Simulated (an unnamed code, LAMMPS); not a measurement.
# Convergence of a linear-scaling basis for free surface of aqueous N(CH3)4+ and Cl-, 4.5 mol of salt per kg of water at 280 K (219 atoms), part 2 of 2

Wanted: errors and times of a linear-scaling basis for free surface of aqueous N(CH3)4+ and Cl-, 4.5 mol of salt per kg of water at 280 K (219 atoms). A setting counts as converged where the r.m.s. difference of forces stays under 1 % of the r.m.s. force.

unnamed code; Kohn-Sham DFT, PBE+D4, PAW (set soft_2), plane waves.

The cell: 16 C, 4 N, 146 H, 49 O and 4 Cl. The network of contacts between molecules at the start is that of the classical potential that made the cell. The concentration wasn't checked against solubility and may exceed it. Beside vacuum, support functions can miss their usual error bounds without a warning. Sampling is at Γ alone, for a cell whose shortest periodic width is 12 Å.

So far. Step 14 (Support functions medium, spacing 0.147 Å): Forces differ from the reference by 1.7 meV/Å r.m.s., 0.29 % of their size, well within a tolerance of 1 %; the energy by -0.65 meV/atom. It took 6.0 times the reference's time (shared host, so rough).

**17. The first run in detail**

The first run, on the default basis, asked for the full analyses, so its electronic structure is set out here.

Length of the force by element:

```tsv
element	coordination	atoms	mean length of the force (eV/Å)	spread	least	most
C	all	16	1.43	0.649	0.405	2.63
Cl	all	4	0.346	0.0643	0.241	0.400
H	all	146	0.936	0.434	0.143	2.86
N	all	4	1.21	0.800	0.388	2.25
O	all	49	0.650	0.285	0.226	1.46
```

Intrinsic-atomic-orbital charges by element:

```tsv
element	coordination	atoms	mean charge (e)	spread	least	most
C	all	16	-0.428	0.0186	-0.463	-0.404
Cl	all	4	-0.610	0.0193	-0.638	-0.588
H	all	146	0.324	0.0804	0.178	0.409
N	all	4	0.106	0.0032	0.101	0.109
O	all	49	-0.784	0.0312	-0.863	-0.719
```

States in the cell by windows of 1 eV, zero at the Fermi level; the larger projections on atomic orbitals stand beside the total:

```tsv
from (eV)	to (eV)	total	O p	H s	C p	Cl p
-14	-13	13.5	0.0	3.3	0.5	0.0
-13	-12	18.5	0.0	3.3	0.4	0.0
-12	-11	0.0	0.0	0.0	0.0	0.0
-11	-10	3.9	0.0	1.5	0.8	0.0
-10	-9	4.1	0.0	1.6	0.8	0.0
-9	-8	1.2	0.8	0.4	0.0	0.0
-8	-7	67.5	30.5	18.2	10.7	0.2
-7	-6	52.6	35.4	15.2	0.7	0.1
-6	-5	15.7	0.7	5.0	9.5	0.0
-5	-4	52.5	14.0	13.8	19.1	0.1
-4	-3	55.4	32.6	8.3	8.1	0.6
-3	-2	33.1	28.3	1.4	0.1	0.4
-2	-1	76.7	64.6	0.6	0.2	9.7
-1	0	50.0	37.7	0.3	0.1	11.4
0	1	1.4	1.4	0.0	0.0	0.0
1	3	0.0	0.0	0.0	0.0	0.0
3	4	0.5	0.0	0.3	0.0	0.0
4	5	7.8	0.3	3.9	0.3	0.0
```

With fixed occupations the program's Fermi level is the highest filled level; weight inside the gap is the broadening of levels at its edges.

Between -21 and -14 eV lie 106 more states.

The levels nearest the highest filled one (over half full), pooled over k-points and spins:

```tsv
level less the highest filled one (eV)	occupation
-0.564	2
-0.470	2
-0.388	2
-0.301	2
-0.291	2
0	2
4.02	0
4.18	0
4.62	0
4.93	0
4.97	0
5.11	0
```

Planar average of the electrostatic potential energy along the normal, with the Fermi level as zero, after a running mean with a triangular window 4 Å wide at its base:

```tsv
height (Å)	potential energy (eV)
0.0	5.67
0.7	5.69
1.5	5.71
2.2	5.73
2.9	5.73
3.8	5.68
4.6	5.40
5.3	4.74
6.0	3.55
6.8	2.19
7.5	1.21
8.3	1.10
9.0	1.52
9.7	2.05
10.6	2.53
11.3	2.77
12.1	2.73
12.8	2.43
13.6	2.18
14.3	2.04
15.0	1.98
15.8	1.98
16.6	2.13
17.4	2.41
18.1	2.84
18.9	3.29
19.6	3.77
20.3	4.30
21.1	4.82
21.8	5.22
22.5	5.43
23.4	5.56
24.2	5.60
24.9	5.63
25.6	5.65
26.4	5.67
```

Electrostatic potential energy in the ca plane at fractional y = 0.181, with atoms of N and C and H and O within 0.2 Å of it. With pseudopotentials it is smooth inside the atoms' cores, unlike the true potential.

Ten even steps from '0' (-38 eV) to '9' (3 eV), each cell a mean:
```
9722899985348999999999865777650020699999999999
9844899993004999999999867888863366899999999999
9999999996226999999999878999976889999999999999
9999999999889999999999999999988999999999999999
9998999999999986578999999999999999999999999999
9973689999999984035899999999999999999999999999
9972245899999998756894278999999988999999999999
9985000689999999999995332599999952457999999999
8875112799999999999999730289999974445899999999
8621367899999999999999983389999999885489999999
7300067899999999999999998899999999998888899999
7643432689999999999999999999999999999831266889
8888500279999999999999999988999999999600020689
9998743689999999999999999989999999998864676889
9998888999999999823899999999999999999999999999
9999999999999999844899999999999999999999999999
9999999999999999999999999999999999999999999999
9999999999999999999999999989999999999999999999
9999999999999999999999999714768899999999999999
9999999999988899999999999844113799999999999999
9999999999975799999999999984002899999999999999
9999999999988899999998889885347899999999999999
9999999998999999999982176730017899999999999999
9988999987799999999996542530025677899999999999
```
Columns run along c (16.0 Å, from fractional 0.28 to 0.88 of the cell; values clipped at the 3rd and 97th percentile), rows up along a (12.3 Å). Atoms in or near the plane, at fractional coordinates: N at (0.30, 0.56), C at (0.33, 0.66), H at (0.30, 0.74), N at (0.63, 0.03), C at (0.64, 0.15), H at (0.70, 0.96), H at (0.55, 0.04), H at (0.61, 0.20), O at (0.40, 0.91), H at (0.47, 0.77), H at (0.70, 0.66), O at (0.78, 0.48), H at (0.81, 0.47), H at (0.49, 0.36) and more.

Valence density in the ca plane at fractional y = 0.181, with atoms of N and C and H and O within 0.2 Å of it. It is the smooth field of the valence electrons, not physical close to the nuclei.

Values in e/Å³, 13 rows by 16 columns, each cell a mean:
```
0.0 0.0 0.0 0.0 0.0 0.0 0.0 0.6 0.9 0.1 1.7 1.7 0.1 0.0 0.1 0.6
0.0 0.0 0.0 0.0 0.0 0.0 0.0 0.1 0.1 0.1 1.2 1.2 0.1 0.0 0.0 0.2
0.0 0.0 0.0 0.0 0.0 0.0 0.0 0.0 0.2 0.0 0.0 0.0 0.4 0.7 0.1 0.0
0.0 0.0 0.0 0.0 0.0 0.0 0.0 0.1 1.1 0.6 0.1 0.0 0.4 1.2 0.4 0.8
0.0 0.0 0.0 0.0 0.0 0.0 0.0 0.2 1.1 1.1 0.1 0.0 0.0 0.1 0.2 2.2
0.0 0.0 0.0 0.0 0.0 0.0 0.1 1.1 2.2 0.4 0.0 0.0 0.0 0.0 0.0 0.3
0.0 0.0 0.0 0.0 0.0 0.0 0.1 0.4 1.0 1.2 0.2 0.0 0.0 0.0 0.0 0.0
0.0 0.0 0.0 0.0 0.0 0.0 0.0 0.0 0.4 0.7 0.1 0.0 0.0 0.3 0.1 0.0
0.0 0.0 0.0 0.0 0.0 0.0 0.0 0.0 0.1 0.1 0.0 0.0 0.1 0.5 0.1 0.0
0.0 0.0 0.0 0.0 0.0 0.0 0.0 0.0 0.0 0.0 0.1 0.0 0.0 0.0 0.0 0.0
0.0 0.0 0.0 0.0 0.0 0.0 0.0 0.0 0.0 0.1 0.2 0.2 0.0 0.0 0.0 0.0
0.0 0.0 0.0 0.0 0.0 0.0 0.0 0.0 0.0 0.1 0.1 0.2 0.1 0.0 0.1 0.2
0.0 0.0 0.0 0.0 0.0 0.0 0.0 0.2 0.2 0.0 0.2 0.1 0.0 0.0 0.4 1.0
```
Columns run along c (16.0 Å, from fractional 0.00 to 0.60 of the cell), rows up along a (12.3 Å). Atoms in or near the plane, at fractional coordinates: N at (0.30, 0.56), C at (0.33, 0.66), H at (0.30, 0.74), H at (0.55, 0.04), O at (0.40, 0.91), H at (0.47, 0.77), H at (0.49, 0.36), H at (0.55, 0.70).

Mean intrinsic-atomic-orbital charges: C -0.43, Cl -0.61, H +0.32, N +0.11, O -0.78 e. The largest share in the top eV of filled states is O p (77 % of the projected weight), and in the lowest eV of empty states H s (66 % of the projected weight).

**18. Structure statistics**

These statistics describe the geometry on which the runs were made.

Normalised to the volume that the atoms fill. Pair distribution functions g(r), in bins of 0.2 Å:

```tsv
r (Å)	total	H-H	H-O	H-C	H-Cl	H-N	O-O
0.90	2.81	0.00	9.45	0.00	0.00	0.00	0.00
1.10	4.08	0.00	6.95	20.60	0.00	0.00	0.00
1.30	0.00	0.00	0.00	0.00	0.00	0.00	0.00
1.50	0.35	0.00	0.00	0.00	0.00	0.00	0.00
1.70	1.76	3.12	1.26	0.00	0.00	0.00	0.00
1.90	0.89	0.95	1.52	0.00	0.52	0.00	0.00
2.10	0.80	0.49	0.19	0.00	1.33	19.90	0.00
2.30	0.73	1.19	0.13	0.09	4.01	1.65	0.00
2.50	1.17	1.42	0.42	1.73	2.31	0.00	0.15
2.70	1.22	1.10	0.53	3.78	0.26	0.00	3.92
2.90	1.04	1.00	1.04	1.17	0.25	0.00	3.11
3.10	1.12	1.19	1.46	0.21	0.85	0.00	1.54
3.30	1.23	0.97	1.79	1.59	0.19	0.00	0.83
3.50	1.36	1.26	1.57	1.70	2.46	0.00	1.21
3.70	1.17	1.40	1.16	0.85	1.94	0.00	0.56
3.90	1.11	1.23	1.00	1.10	1.47	0.13	0.84
4.10	1.08	1.09	1.20	0.80	0.94	0.36	1.06
4.30	1.11	1.24	0.94	0.83	1.33	1.33	1.07
4.50	1.06	1.02	1.13	1.03	1.32	1.09	0.94
4.70	1.09	1.05	1.01	1.06	1.11	2.21	1.21
4.90	0.98	0.92	0.97	0.81	1.36	1.61	1.11
5.10	1.16	1.10	1.14	1.00	1.64	1.56	1.02
5.30	1.02	0.93	1.07	0.98	0.66	1.82	0.95
5.50	1.02	1.04	0.99	1.04	0.94	0.82	0.98
5.70	1.14	1.09	1.23	1.21	0.99	0.88	0.79
5.90	1.03	0.98	1.01	1.06	1.75	0.94	0.92
6.10	1.06	1.06	1.01	1.27	1.26	0.93	0.85
6.30	1.08	1.13	1.07	1.01	1.34	0.56	0.95
```

Bonds by pair of elements; cutoffs follow the first minimum of g(r), held within bounds set by covalent radii, and pairs that aren't listed don't count as bonded:

```tsv
pair A-B	cutoff (Å)	bonds	mean length (Å)	spread (Å)	shortest (Å)	B about A	A about B
H-O	1.21	98	1	0	1	0.671	2
H-C	1.34	48	1.09	0.028	1.02	0.329	3
C-N	1.79	16	1.51	0.028	1.45	1	4
```

How many atoms have how many bonded neighbours:

```tsv
element	mean	0	1	2	4
C	4	0	0	0	16
Cl	0	4	0	0	0
H	1	0	146	0	0
N	4	0	0	0	4
O	2	0	0	49	0
```

Hydrogen bonds between water molecules (O–O under 3.5 Å, H–O···O angle under 30°):

```tsv
hydrogen bonds to other water	molecules
0	0
1	7
2	13
3	18
4	10
5	1
```

First shells of the ions:

```tsv
ion	count	shell	mean number
Cl	4	H within 2.9 A	5.75
```

Counting bonds as in the table, all C atoms have 4, all H atoms have 1 and all N atoms have 4 bonded neighbours. The 49 water molecules hold 2.69 hydrogen bonds each to other water on average, with a mean O–O distance of 2.85 Å. Ion shells in this frame: Cl 5.8 (H within 2.9 Å).

Local excerpt of 8 atoms (numbers count through the whole input) about H47, which bears the longest force; x, y, z are measured from there.

```tsv
atom	x	y	z	distance (Å)	bonds	intrinsic-atomic-orbital charge (e)	Fx	Fy	Fz (eV/Å)
H47	0.00	0.00	0.00	0.00	1	0.22	-1.81	2.18	-0.39
C38	0.67	-0.76	0.14	1.02	4	-0.45	2.28	-0.90	0.87
H46	0.16	-1.52	0.72	1.69	1	0.23	0.15	-0.70	0.02
H48	1.58	-0.37	0.68	1.76	1	0.21	-0.85	-0.43	-0.24
N36	1.13	-1.21	-1.21	2.05	4	0.11	-0.44	0.06	0.14
H50	0.82	0.76	-2.03	2.32	1	0.21	-0.21	-0.06	0.05
C39	1.62	0.03	-1.91	2.50	4	-0.40	1.03	-0.44	-1.04
H41	-0.90	-1.35	-2.06	2.62	1	0.22	-0.19	0.52	0.50
```

The column of bonds counts only the pairs H-O within 1.21 Å, H-C within 1.34 Å, C-N within 1.79 Å; other neighbours, such as metal atoms beside each other in a compound, aren't counted, and periodic images can show an atom twice.

**19. Summary of results**

| Item | Value |
| --- | --- |
| free energy per atom | -182.7849 eV/atom |
| r.m.s. force component | 0.5896 eV/Å |
| gap (highest filled to lowest empty level) | 4.017 eV |
| wall time of the 10 DFT runs | 13 min |

In words: Against plane waves at 750 eV, the forces differ by 1.6 meV/Å (0.28 %) with support functions medium, and by 1.4 meV/Å in the closest run (support functions medium, spacing 0.211 Å). At 219 atoms the fastest of the runs at a preset level, support functions low, takes 3.3 times the time of plane waves, in 14 SCF cycles against 8. Differences between support functions and plane waves include what basis error the plane-wave run still has. As the typed spacing goes from 0.147 to 0.33 Å, the force difference goes from 1.7 to 28 meV/Å (not steadily; the least is 1.4 at 0.211 Å), and the time from 2.8 min to 46 s.

Between filled and empty levels lie 4.02 eV (at Γ alone); a semilocal functional tends to put such gaps too low. Counting bonds as in the table, all C atoms have 4, all H atoms have 1 and all N atoms have 4 bonded neighbours. The 49 water molecules hold 2.69 hydrogen bonds each to other water on average, with a mean O–O distance of 2.85 Å.

What to keep in mind: The force components of 0.59 eV/Å r.m.s. reflect the temperature of the frame as well as the gap between the generating potential and DFT, above all in bond lengths inside molecules.

Measured cost of this study's runs, whether or not they are used above (H146C16N4Cl4O49, 219 atoms), on shared hosts:

| program | run | level | k-mesh | cutoff | hardware | runs | wall time |
| --- | --- | --- | --- | --- | --- | --- | --- |
| unnamed code | SCF and DOS | PBE+D4 | 1×1×1 | 420 eV | 8 threads of Intel Xeon Platinum 8488C (Sapphire Rapids) | 1 | 25 s |
| unnamed code | SCF | PBE+D4 | 1×1×1 | 750 eV | 8 threads of Intel Xeon Platinum 8488C (Sapphire Rapids) | 1 | 28 s |
| unnamed code | SCF | PBE+D4, medium-accuracy support functions | 1×1×1 | 464 eV | 8 threads of Intel Xeon Platinum 8488C (Sapphire Rapids) | 4 | 80 s to 2.8 min each |
| unnamed code | SCF | PBE+D4, low-accuracy support functions | 1×1×1 | 420 eV | 8 threads of Intel Xeon Platinum 8488C (Sapphire Rapids) | 1 | 92 s |
| unnamed code | SCF (ended with an error) | PBE+D4, high-accuracy support functions | 1×1×1 | – | 8 threads of Intel Xeon Platinum 8488C (Sapphire Rapids) | 2 | 5 to 5.1 s each |
| unnamed code | SCF (altered settings) | PBE+D4, medium-accuracy support functions | 1×1×1 | 464 eV | 8 threads of Intel Xeon Platinum 8488C (Sapphire Rapids) | 3 | 46 to 58 s each |

[Logs are printed without paths, hosts, clocks, repeated set-up lines and the standing remarks that a program may print on its own settings, such as how far it seeks lower states.]

[Hosts, paths, dates, database ids (printed as entryN), source tags and the programs' standing remarks are cut or masked in the printed files.]
